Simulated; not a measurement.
# Converging the field response of a CaF2 (111) film

Aim: a convergence study of the equivalent conductor thickness of a CaF2 (111) film, with the cost of each setting.

Method: plane-wave DFT, PBE, built-in PAW, in the first sound run; inputs show where later runs differ.

## Step 1: The starting structure

The cell holds 9 atoms: 6 F and 3 Ca. Its edges and angles: a = 3.861 Å, b = 3.861 Å, c = 25.881 Å, α = 90.0°, β = 90.0°, γ = 120.0°. It derives from CaF2 (fluorite CaF2). Vacuum lies along c.

## Step 2: Run, setting first choice

The first choice: the default cutoff of 420 eV, a 12×12×1 mesh, 18 Å of vacuum, 0.1 V/Å and a tight threshold. Each later run changes one input against this one; other functionals and files bring their own cutoffs.

input.yaml reads:

```yaml
crystal:
  lattice:
    - [3.86080303, 0.0, 0.0]
    - [-1.93040151, 3.3435535, 0.0]
    - [0.0, 0.0, 25.8808311744]
  atoms:
    - { symbol: F, position: [0.66666667, 0.33333333, 0.3477477187] }
    - { symbol: Ca, position: [0.33333333, 0.66666667, 0.378198175] }
    - { symbol: F, position: [0.0, 0.0, 0.4086486312] }
    - { symbol: F, position: [0.33333333, 0.66666667, 0.4695495437] }
    - { symbol: Ca, position: [0.0, 0.0, 0.5] }
    - { symbol: F, position: [0.66666667, 0.33333333, 0.5304504563] }
    - { symbol: F, position: [0.0, 0.0, 0.5913513688] }
    - { symbol: Ca, position: [0.66666667, 0.33333333, 0.621801825] }
    - { symbol: F, position: [0.33333333, 0.66666667, 0.6522522813] }
kpoints:
  mp_grid: { grid: [12, 12, 1] }
hamiltonian:
  xc: pbe
scf:
  occupations: { method: fixed }
  convergence: { dr2_threshold: 1.0e-10 }
efield:
  axis: 3
  dipole_correction: true
  ramp_position: 0.97
  ramp_width: 0.06
  amplitude: 0.1
output:
  write_potential: true
  write_density: true
  volumetric_format: npy
```

Launch:

```
dft run input.yaml --threads 4 --pin off --max-ram 6144MiB --backend cpu --events-out ev --progress --plain --runs-dir out
```

Numbers of over 12 decimals in the logs are rounded to 6 here.

Log:

```text
Engine: dft, x86_64-unknown-linux-gnu
Pseudopotentials: kind: paw
Pseudopotential: F, paw, valence charge 7, recommended cutoff 420 eV (normal), F.paw
Pseudopotential: Ca, paw, valence charge 10, recommended cutoff 420 eV (normal), Ca.paw
Functional definition: PBE
  parameter kappa = 0.804
  parameter beta = 0.066725
  exchange = pbe_x(kappa = kappa, mu = beta*pi^2/3)
  correlation = pbe_c(beta = beta)
Crystal: 9 atoms, lattice volume = 334.091 Å³
Basis set: ecut = 420 eV, 6591 PW (Γ)
Bands: 45, of which v1, the nominal top of the filled ones, is band 36 counted from 1 (35 counted from 0)
Symmetry: 6 space group operations
k-points: 19 of 144 (time reversal used)
Non-local potential: F, projectors of the file, l = 0: 2, l = 1: 2, l = 2: 1
Non-local potential: Ca, projectors of the file, l = 0: 3, l = 1: 2, l = 2: 2
PAW form: soft (Blöchl's): semilocal exchange-correlation on the pseudo side does not see the compensation charge
PAW one-centre angular grid: F, 110 points (default); XC on 64 Gauss nodes
PAW one-centre angular grid: Ca, 110 points (default); XC on 64 Gauss nodes
Initial density: superposition of atomic densities (neutral atoms: chi_scale 0, normalization atom, screened)
Initial wavefunctions: pseudopotential atomic-orbital guess
Functional: x = pbe(κ = 0.804, μ = 0.219515), c = pbe(β = 0.066725)
SCF iter   1: F=—  HF=-10323.393588 eV  |F-HF|=—  |Δ(HF+E_count)|=         —  Δρ=6.82e-2  dr2=1.54e1  ethr=3.10e-3  p=0.071 e·Å  D=3.85e-2 V/Å  ΔV_dip=-1.00 eV  dr2_dipole=1.24e-3  V_vac-E_F(+/−)=14.35/13.00 eV  ⟨swp⟩=6.9  Hψ=3314  notcnv=0  defer=130
efield: sawtooth ramp at fractional position 0.9700 (set: `efield.ramp_position`, or a place that a band, a saddle search or an elastic batch's reference lends), width 0.0600; the density the first Hamiltonian is built on has a dipole p = 0.071 e·Å; the dipole correction subtracts the counter field D = 3.85e-2 V/Å, which shifts the + side's vacuum level by -1.00 eV against the − side's; the planar-averaged density in the ramp window peaks in size at 1.0e-6 e/Å³
preconditioner: auto → Resta (q_TF=auto, 2.113 Å⁻¹)  ε∞=1.7  [insulator: Δε(μ)=8.812 eV  Ē_g=19.599 eV  n_scr=58 (ndim 8)  ℏωp=16.5 eV  f_vac=0.576  ε∞_Penn≈1.7  vacuum switching on, ρ_ref=2.8e-2 e/Å³]
SCF iter   2: F=—  HF=-10319.176948 eV  |F-HF|=—  |Δ(HF+E_count)|=    4.22e0  Δρ=3.58e-2  dr2=1.73e0  ethr=3.10e-3  p=0.048 e·Å  D=2.60e-2 V/Å  ΔV_dip=-0.67 eV  dr2_dipole=4.35e-5  V_vac-E_F(+/−)=9.78/8.12 eV  ⟨swp⟩=3.7  Hψ=2212  notcnv=0  defer=117  κ⁻¹=1.0e0(r=1)
SCF iter   3: F=—  HF=-10318.835820 eV  |F-HF|=—  |Δ(HF+E_count)|=   3.41e-1  Δρ=9.64e-3  dr2=3.28e-1  ethr=2.41e-3  p=0.045 e·Å  D=2.41e-2 V/Å  ΔV_dip=-0.62 eV  dr2_dipole=3.16e-5  V_vac-E_F(+/−)=9.83/8.11 eV  ⟨swp⟩=2.9  Hψ=1635  notcnv=0  defer=127  κ⁻¹=1.1e-2(r=2)
SCF iter   4: F=—  HF=-10318.852561 eV  |F-HF|=—  |Δ(HF+E_count)|=   1.67e-2  Δρ=2.57e-3  dr2=1.44e-2  ethr=4.56e-4  p=0.037 e·Å  D=2.00e-2 V/Å  ΔV_dip=-0.52 eV  dr2_dipole=7.12e-6  V_vac-E_F(+/−)=8.65/6.83 eV  ⟨swp⟩=4.2  Hψ=1461  notcnv=0  defer=133  κ⁻¹=1.6e-3(r=3)
SCF iter   5: F=—  HF=-10318.852566 eV  |F-HF|=—  |Δ(HF+E_count)|=   5.07e-6  Δρ=8.84e-4  dr2=1.81e-3  ethr=2.00e-5  p=0.038 e·Å  D=2.06e-2 V/Å  ΔV_dip=-0.53 eV  dr2_dipole=1.47e-6  V_vac-E_F(+/−)=8.69/6.88 eV  ⟨swp⟩=3.0  Hψ=1409  notcnv=0  defer=133  κ⁻¹=1.1e-4(r=4)
SCF iter   6: F=—  HF=-10318.853487 eV  |F-HF|=—  |Δ(HF+E_count)|=   9.21e-4  Δρ=3.19e-4  dr2=2.01e-4  ethr=2.51e-6  p=0.039 e·Å  D=2.13e-2 V/Å  ΔV_dip=-0.55 eV  dr2_dipole=2.29e-8  V_vac-E_F(+/−)=8.74/6.95 eV  ⟨swp⟩=2.9  Hψ=1216  notcnv=0  defer=133  κ⁻¹=1.3e-5(r=5)
SCF iter   7: F=—  HF=-10318.853620 eV  |F-HF|=—  |Δ(HF+E_count)|=   1.32e-4  Δρ=7.96e-5  dr2=1.97e-5  ethr=2.80e-7  p=0.039 e·Å  D=2.12e-2 V/Å  ΔV_dip=-0.55 eV  dr2_dipole=8.08e-10  V_vac-E_F(+/−)=8.73/6.94 eV  ⟨swp⟩=2.0  Hψ=1424  notcnv=0  defer=133  κ⁻¹=7.1e-7(r=6)
SCF iter   8: F=—  HF=-10318.853618 eV  |F-HF|=—  |Δ(HF+E_count)|=   1.04e-6  Δρ=2.58e-5  dr2=1.38e-6  ethr=2.73e-8  p=0.039 e·Å  D=2.12e-2 V/Å  ΔV_dip=-0.55 eV  dr2_dipole=2.83e-10  V_vac-E_F(+/−)=8.74/6.95 eV  ⟨swp⟩=2.0  Hψ=1133  notcnv=0  defer=133  κ⁻¹=1.3e-7(r=7)
SCF iter   9: F=—  HF=-10318.853690 eV  |F-HF|=—  |Δ(HF+E_count)|=   7.16e-5  Δρ=1.19e-5  dr2=2.81e-7  ethr=1.91e-9  p=0.039 e·Å  D=2.12e-2 V/Å  ΔV_dip=-0.55 eV  dr2_dipole=1.22e-11  V_vac-E_F(+/−)=8.74/6.95 eV  ⟨swp⟩=2.0  Hψ=1229  notcnv=0  defer=133  κ⁻¹=1.2e-8(r=8)
SCF iter  10: F=—  HF=-10318.853690 eV  |F-HF|=—  |Δ(HF+E_count)|=   5.33e-9  Δρ=2.43e-6  dr2=1.07e-8  ethr=3.91e-10  p=0.039 e·Å  D=2.12e-2 V/Å  ΔV_dip=-0.55 eV  dr2_dipole=1.75e-11  V_vac-E_F(+/−)=8.74/6.95 eV  ⟨swp⟩=2.0  Hψ=1317  notcnv=0  defer=133  κ⁻¹=9.8e-9(r=8)
SCF iter  11: F=—  HF=-10318.853690 eV  |F-HF|=—  |Δ(HF+E_count)|=   6.96e-9  Δρ=5.43e-7  dr2=4.59e-10  ethr=1.48e-11  p=0.039 e·Å  D=2.12e-2 V/Å  ΔV_dip=-0.55 eV  dr2_dipole=5.55e-13  V_vac-E_F(+/−)=8.74/6.95 eV  ⟨swp⟩=2.0  Hψ=1382  notcnv=0  defer=133  κ⁻¹=8.3e-9(r=8)
SCF iter  12: F=-10318.853690 eV  HF=-10318.853690 eV  |F-HF|=4.00e-11  |Δ(HF+E_count)|=  1.31e-10  Δρ=2.34e-7  dr2=6.10e-11  ethr=1.00e-12  p=0.039 e·Å  D=2.12e-2 V/Å  ΔV_dip=-0.55 eV  dr2_dipole=2.35e-14  V_vac-E_F(+/−)=8.74/6.95 eV  ⟨swp⟩=26.9  Hψ=5846  notcnv=0
SCF 1 converged in 12 iterations: F = -10318.853690 eV  dr2 = 6.10e-11
  greatest PAW one-centre occupation: 0.995 electrons in one spin orbital (limit 2), on the Ca atom at site 4 (counted from 0), in its partial waves of l = 0
WARN: The output density's exchange-correlation potential varies sharply where the density is thin. Do not read a vacuum level from v_tot or v_xc, or from such a field of the output density. On a cell that repeats whose density bears no net charge and no dipole along the vacuum's axis use v_es (v_loc + v_h of the components); under efield.dipole_correction with no amplitude use v_es + v_field, which holds any externa [...]
SCF converged after 12 iterations
Stability not checked: this state was not tested for a lower state beside it, because the mixer in use, unlike msr1, does not test its closes by its own steps (another_mixer; see scf.mixing.algorithm and scf.lower_state_search)
Free energy (F): -10318.853690 eV
Harris-Foulkes:  -10318.853690 eV  (|F-HF|=4.00e-11)
Internal energy: -10318.853690 eV  (E = F + TS)
E sigma→0 (E₀):  -10318.853690 eV
Fermi energy:    -3.705693 eV
Dipole field:    D = 0.021205 V/Å  (p = 0.039152 e·Å, saw-weighted, corrected)
Work function:   not extracted (applied field tilts the vacuum); planar V_es + V_field profile in the machine report
Levels:          The Fermi level and band energies are counted from a zero that moves with the ramp; work functions are not
--- Per-component energies (eV) ---
  E_band       = -1071.584163
  E_kinetic    = 2078.252189
  E_local      = -70220.243140  (includes V_loc(G=0)·N_el)
  E_nonlocal   = 630.000459
  E_hartree    = 34082.304071
  E_xc         = -896.004739
  E_vxc        = -1134.232594  (∫ρ·V_xc dr)
  E_paw        = -3778.234139  (= ΣΔE_a)
  E_vpaw       = -589.978480  (= ΣTr[D̂ρ^β])
  E_aug_tail   = 0.012301  (compensation charges beyond the density's cutoff)
  E_efield     = -0.003500  (sawtooth field / dipole correction)
  E_vefield    = -0.003085  (∫n·V_field dr)
  E_ewald      = 27785.062809
  E_smearing   = -0.000000  (= −TS)
  E_closure    = -0.000000  (closes the sum)
  Σ components = -10318.853690   (vs F -10318.853690, Δ=0.00e0)
--- Band table (eV; the first three rows and the last of 19) ---
  k-point 0: bands = [... 32 lower, -4.1871, -4.0077, -3.9123, -3.9123, 2.6251, 3.1623, 3.7728, 4.3249, ... 5 higher]
  k-point 1: bands = [... 32 lower, -4.1943, -3.9845, -3.9218, -3.9211, 2.7306, 3.2717, 3.8724, 4.4193, ... 5 higher]
  k-point 2: bands = [... 32 lower, -4.1998, -3.9650, -3.9504, -3.8955, 3.0244, 3.5741, 4.1637, 4.6272, ... 5 higher]
  k-point 18: bands = [... 32 lower, -4.0469, -3.9922, -3.9233, -3.7509, 4.5680, 4.6853, 4.8108, 5.0301, ... 5 higher]
```

Elapsed: 3.4 s, on 4 threads of AMD EPYC 9R45, shared host; peak memory 0.82 GiB; 13 s of CPU time.

The column dr2 measures how far the density is from self-consistency, as an energy; F and HF (Harris–Foulkes) agree once it is small.

This step gave:

| Item | Value |
| --- | --- |
| gap on the k-mesh | 6.331 eV |
| dipole along the normal | 0.03915 e·Å |
| equivalent conductor thickness p/(ε₀AE) | 5.488 Å |

Running mean over 3.152 Å of the planar mean, with the applied field; the ramp of the sawtooth is left out. The electron's electrostatic potential energy less the highest filled level by z:

```
z (Å)  electron's electrostatic potential energy less the highest filled level (eV)
  3.5                                                                          7.19
  4.0                                                                          7.24
  4.5                                                                          7.29
  5.0                                                                          7.34
  5.5                                                                          7.39
  6.0                                                                          7.43
  6.5                                                                          7.44
  7.0                                                                          7.19
  7.5                                                                          6.10
  8.0                                                                          4.33
  8.5                                                                          2.43
  9.0                                                                         0.723
  9.5                                                                        -0.238
 10.0                                                                        -0.388
 10.5                                                                        -0.382
 11.0                                                                        -0.375
 11.5                                                                        -0.371
 12.0                                                                        -0.362
 12.5                                                                        -0.346
 13.0                                                                        -0.326
 13.5                                                                        -0.302
 14.0                                                                        -0.273
 14.5                                                                        -0.237
 15.0                                                                        -0.196
 15.5                                                                        -0.162
 16.0                                                                        -0.115
 16.5                                                                         0.221
 17.0                                                                          1.44
 17.5                                                                          3.31
 18.0                                                                          5.28
 18.5                                                                          7.01
 19.0                                                                          7.98
 19.5                                                                          8.21
 20.0                                                                          8.29
 20.5                                                                          8.34
 21.0                                                                          8.40
 21.5                                                                          8.45
 22.0                                                                          8.50
 22.5                                                                          8.55
```

The dipole corresponds to a conductor 5.488 Å thick.

## Step 3: Single point, box 25.9 Å

Changes to input.yaml since step 2:

```diff
@@ -28,2 +28,4 @@
   amplitude: 0.1
+basis:
+  ecutwfc: "250 eV"
 output:
```

Log:

```text
Warning: basis.ecutwfc = 250 eV is below the records' recommended 420 eV, and the density's cutoff is lower with it unless basis.ecutrho_ratio is high enough to keep the records' density cutoff: compare with a run at a higher cutoff
[...]
k-point 0: bands = [... 32 lower, -4.2879, -4.1392, -4.0061, -4.0061, 2.4932, 3.0376, 3.4150, 4.1311, ... 5 higher]
  k-point 1: bands = [... 32 lower, -4.2904, -4.0997, -4.0205, -4.0087, 2.6007, 3.1509, 3.5136, 4.2296, ... 5 higher]
  k-point 2: bands = [... 32 lower, -4.3224, -4.1150, -4.0449, -4.0446, 2.8988, 3.4628, 3.8035, 4.4797, ... 5 higher]
  k-point 18: bands = [... 32 lower, -4.2804, -4.2300, -4.1572, -3.9652, 4.5217, 4.6369, 4.7941, 5.0043, ... 5 higher]
[key lines of the parts left out:]
SCF converged after 12 iterations
Free energy (F): -10301.131408 eV
Fermi energy:    -3.891212 eV
Dipole field:    D = 0.021035 V/Å  (p = 0.038837 e·Å, saw-weighted, corrected)
```

Run time: 1.7 s. Hardware: 4 threads; peak memory 0.53 GiB; 6.5 s of CPU time.

The dipole corresponds to a conductor 5.444 Å thick, -0.80 % from the first choice, at 0.50 times its CPU time.

## Step 4: Run, box 25.9 Å

Changes to input.yaml since step 3:

```diff
@@ -29,3 +29,3 @@
 basis:
-  ecutwfc: "250 eV"
+  ecutwfc: "330 eV"
 output:
```

Log:

```text
[...]
Crystal: 9 atoms, lattice volume = 334.091 Å³
Basis set: ecut = 330 eV, 4553 PW (Γ)
Bands: 45, of which v1, the nominal top of the filled ones, is band 36 counted from 1 (35 counted from 0)
Symmetry: 6 space group operations
k-points: 19 of 144 (time reversal used)
[...]
k-point 0: bands = [... 32 lower, -4.1951, -4.0167, -3.9212, -3.9212, 2.6121, 3.1515, 3.6871, 4.2974, ... 5 higher]
  k-point 1: bands = [... 32 lower, -4.2036, -3.9924, -3.9317, -3.9296, 2.7176, 3.2613, 3.7860, 4.3932, ... 5 higher]
  k-point 2: bands = [... 32 lower, -4.2092, -3.9734, -3.9612, -3.9053, 3.0115, 3.5643, 4.0759, 4.6081, ... 5 higher]
  k-point 18: bands = [... 32 lower, -4.0597, -4.0039, -3.9334, -3.7636, 4.5605, 4.6780, 4.8048, 5.0237, ... 5 higher]
[key lines of the parts left out:]
SCF converged after 12 iterations
Free energy (F): -10317.417473 eV
Fermi energy:    -3.714650 eV
Dipole field:    D = 0.021178 V/Å  (p = 0.039101 e·Å, saw-weighted, corrected)
```

Wall time 2.3 s (4 threads); peak memory 0.67 GiB; 8.6 s of CPU time.

The dipole corresponds to a conductor 5.481 Å thick, -0.13 % from the first choice, at 0.67 times its CPU time.

## Step 5: Run, box 25.9 Å (run 2)

Changes to input.yaml since step 4:

```diff
@@ -29,3 +29,3 @@
 basis:
-  ecutwfc: "330 eV"
+  ecutwfc: "600 eV"
 output:
```

Log:

```text
[...]
Crystal: 9 atoms, lattice volume = 334.091 Å³
Basis set: ecut = 600 eV, 11233 PW (Γ)
Bands: 45, of which v1, the nominal top of the filled ones, is band 36 counted from 1 (35 counted from 0)
Symmetry: 6 space group operations
k-points: 19 of 144 (time reversal used)
[...]
k-point 0: bands = [... 32 lower, -4.1863, -4.0070, -3.9116, -3.9116, 2.6267, 3.1629, 3.8013, 4.3311, ... 5 higher]
  k-point 1: bands = [... 32 lower, -4.1934, -3.9838, -3.9211, -3.9203, 2.7324, 3.2724, 3.9013, 4.4247, ... 5 higher]
  k-point 2: bands = [... 32 lower, -4.1990, -3.9640, -3.9495, -3.8949, 3.0263, 3.5748, 4.1934, 4.6299, ... 5 higher]
  k-point 18: bands = [... 32 lower, -4.0460, -3.9910, -3.9222, -3.7502, 4.5677, 4.6849, 4.8107, 5.0299, ... 5 higher]
[key lines of the parts left out:]
SCF converged after 12 iterations
Free energy (F): -10318.885074 eV
Fermi energy:    -3.704992 eV
Dipole field:    D = 0.021210 V/Å  (p = 0.039160 e·Å, saw-weighted, corrected)
```

Run time: 5.6 s. Hardware: 4 threads; peak memory 1.2 GiB; 21 s of CPU time.

The dipole corresponds to a conductor 5.489 Å thick, +0.02 % from the first choice, at 1.7 times its CPU time.

## Step 6: Run, box 25.9 Å (run 3)

Changes to input.yaml since step 5:

```diff
@@ -16,3 +16,3 @@
 kpoints:
-  mp_grid: { grid: [12, 12, 1] }
+  mp_grid: { grid: [1, 1, 1] }
 hamiltonian:
@@ -28,4 +28,2 @@
   amplitude: 0.1
-basis:
-  ecutwfc: "600 eV"
 output:
```

Log:

```text
[...]
Crystal: 9 atoms, lattice volume = 334.091 Å³
Basis set: ecut = 420 eV, 6591 PW (Γ)
Bands: 45, of which v1, the nominal top of the filled ones, is band 36 counted from 1 (35 counted from 0)
Symmetry: 6 space group operations
k-points: 1
[...]
Internal energy: -10319.454066 eV  (E = F + TS)
E sigma→0 (E₀):  -10319.454066 eV
Fermi energy:    -3.850542 eV
Dipole field:    D = 0.022488 V/Å  (p = 0.041520 e·Å, saw-weighted, corrected)
Work function:   not extracted (applied field tilts the vacuum); planar V_es + V_field profile in the machine report
[...]
--- Band table (eV) ---
  k-point 0: bands = [... 32 lower, -4.1145, -4.0063, -3.8505, -3.8505, 2.5983, 3.1340, 3.7665, 4.3771, ... 5 higher]
[key lines of the parts left out:]
SCF converged after 12 iterations
Free energy (F): -10319.454066 eV
```

It took 0.46 s on 4 threads; peak memory 0.38 GiB; 1.3 s of CPU time.

The dipole corresponds to a conductor 5.820 Å thick, +6.05 % from the first choice, at 0.10 times its CPU time.

## Step 7: Single point, box 25.9 Å (run 2)

Changes to input.yaml since step 6:

```diff
@@ -16,3 +16,3 @@
 kpoints:
-  mp_grid: { grid: [1, 1, 1] }
+  mp_grid: { grid: [2, 2, 1] }
 hamiltonian:
```

Log:

```text
[...]
Crystal: 9 atoms, lattice volume = 334.091 Å³
Basis set: ecut = 420 eV, 6591 PW (Γ)
Bands: 45, of which v1, the nominal top of the filled ones, is band 36 counted from 1 (35 counted from 0)
Symmetry: 6 space group operations
k-points: 2 of 4
[...]
Fermi energy:    -3.693226 eV
Dipole field:    D = 0.021226 V/Å  (p = 0.039190 e·Å, saw-weighted, corrected)
Work function:   not extracted (applied field tilts the vacuum); planar V_es + V_field profile in the machine report
[...]
--- Band table (eV) ---
  k-point 0: bands = [... 32 lower, -4.1738, -3.9963, -3.8989, -3.8989, 2.6269, 3.1639, 3.7736, 4.3273, ... 5 higher]
  k-point 1: bands = [... 32 lower, -4.1513, -4.0176, -3.9178, -3.6932, 4.2798, 4.5494, 4.8779, 5.0625, ... 5 higher]
[key lines of the parts left out:]
SCF converged after 12 iterations
Free energy (F): -10318.794604 eV
```

Run time: 0.61 s. Hardware: 4 threads; peak memory 0.5 GiB; 1.9 s of CPU time.

The dipole corresponds to a conductor 5.494 Å thick, +0.10 % from the first choice, at 0.15 times its CPU time.

(Part 1 of 3 ends here.)

[Logs are printed without paths, hosts, clocks, repeated set-up lines and the standing remarks that a program may print on its own settings, such as how far it seeks lower states.]

[Hosts, paths, dates, database ids (printed as entryN), source tags and the programs' standing remarks are cut or masked in the printed files.]

[Maps of the electrostatic potential energy from the program leave out the sawtooth potential of an applied field or a dipole correction, so their vacuum need not be flat; planar profiles and work functions include it.]
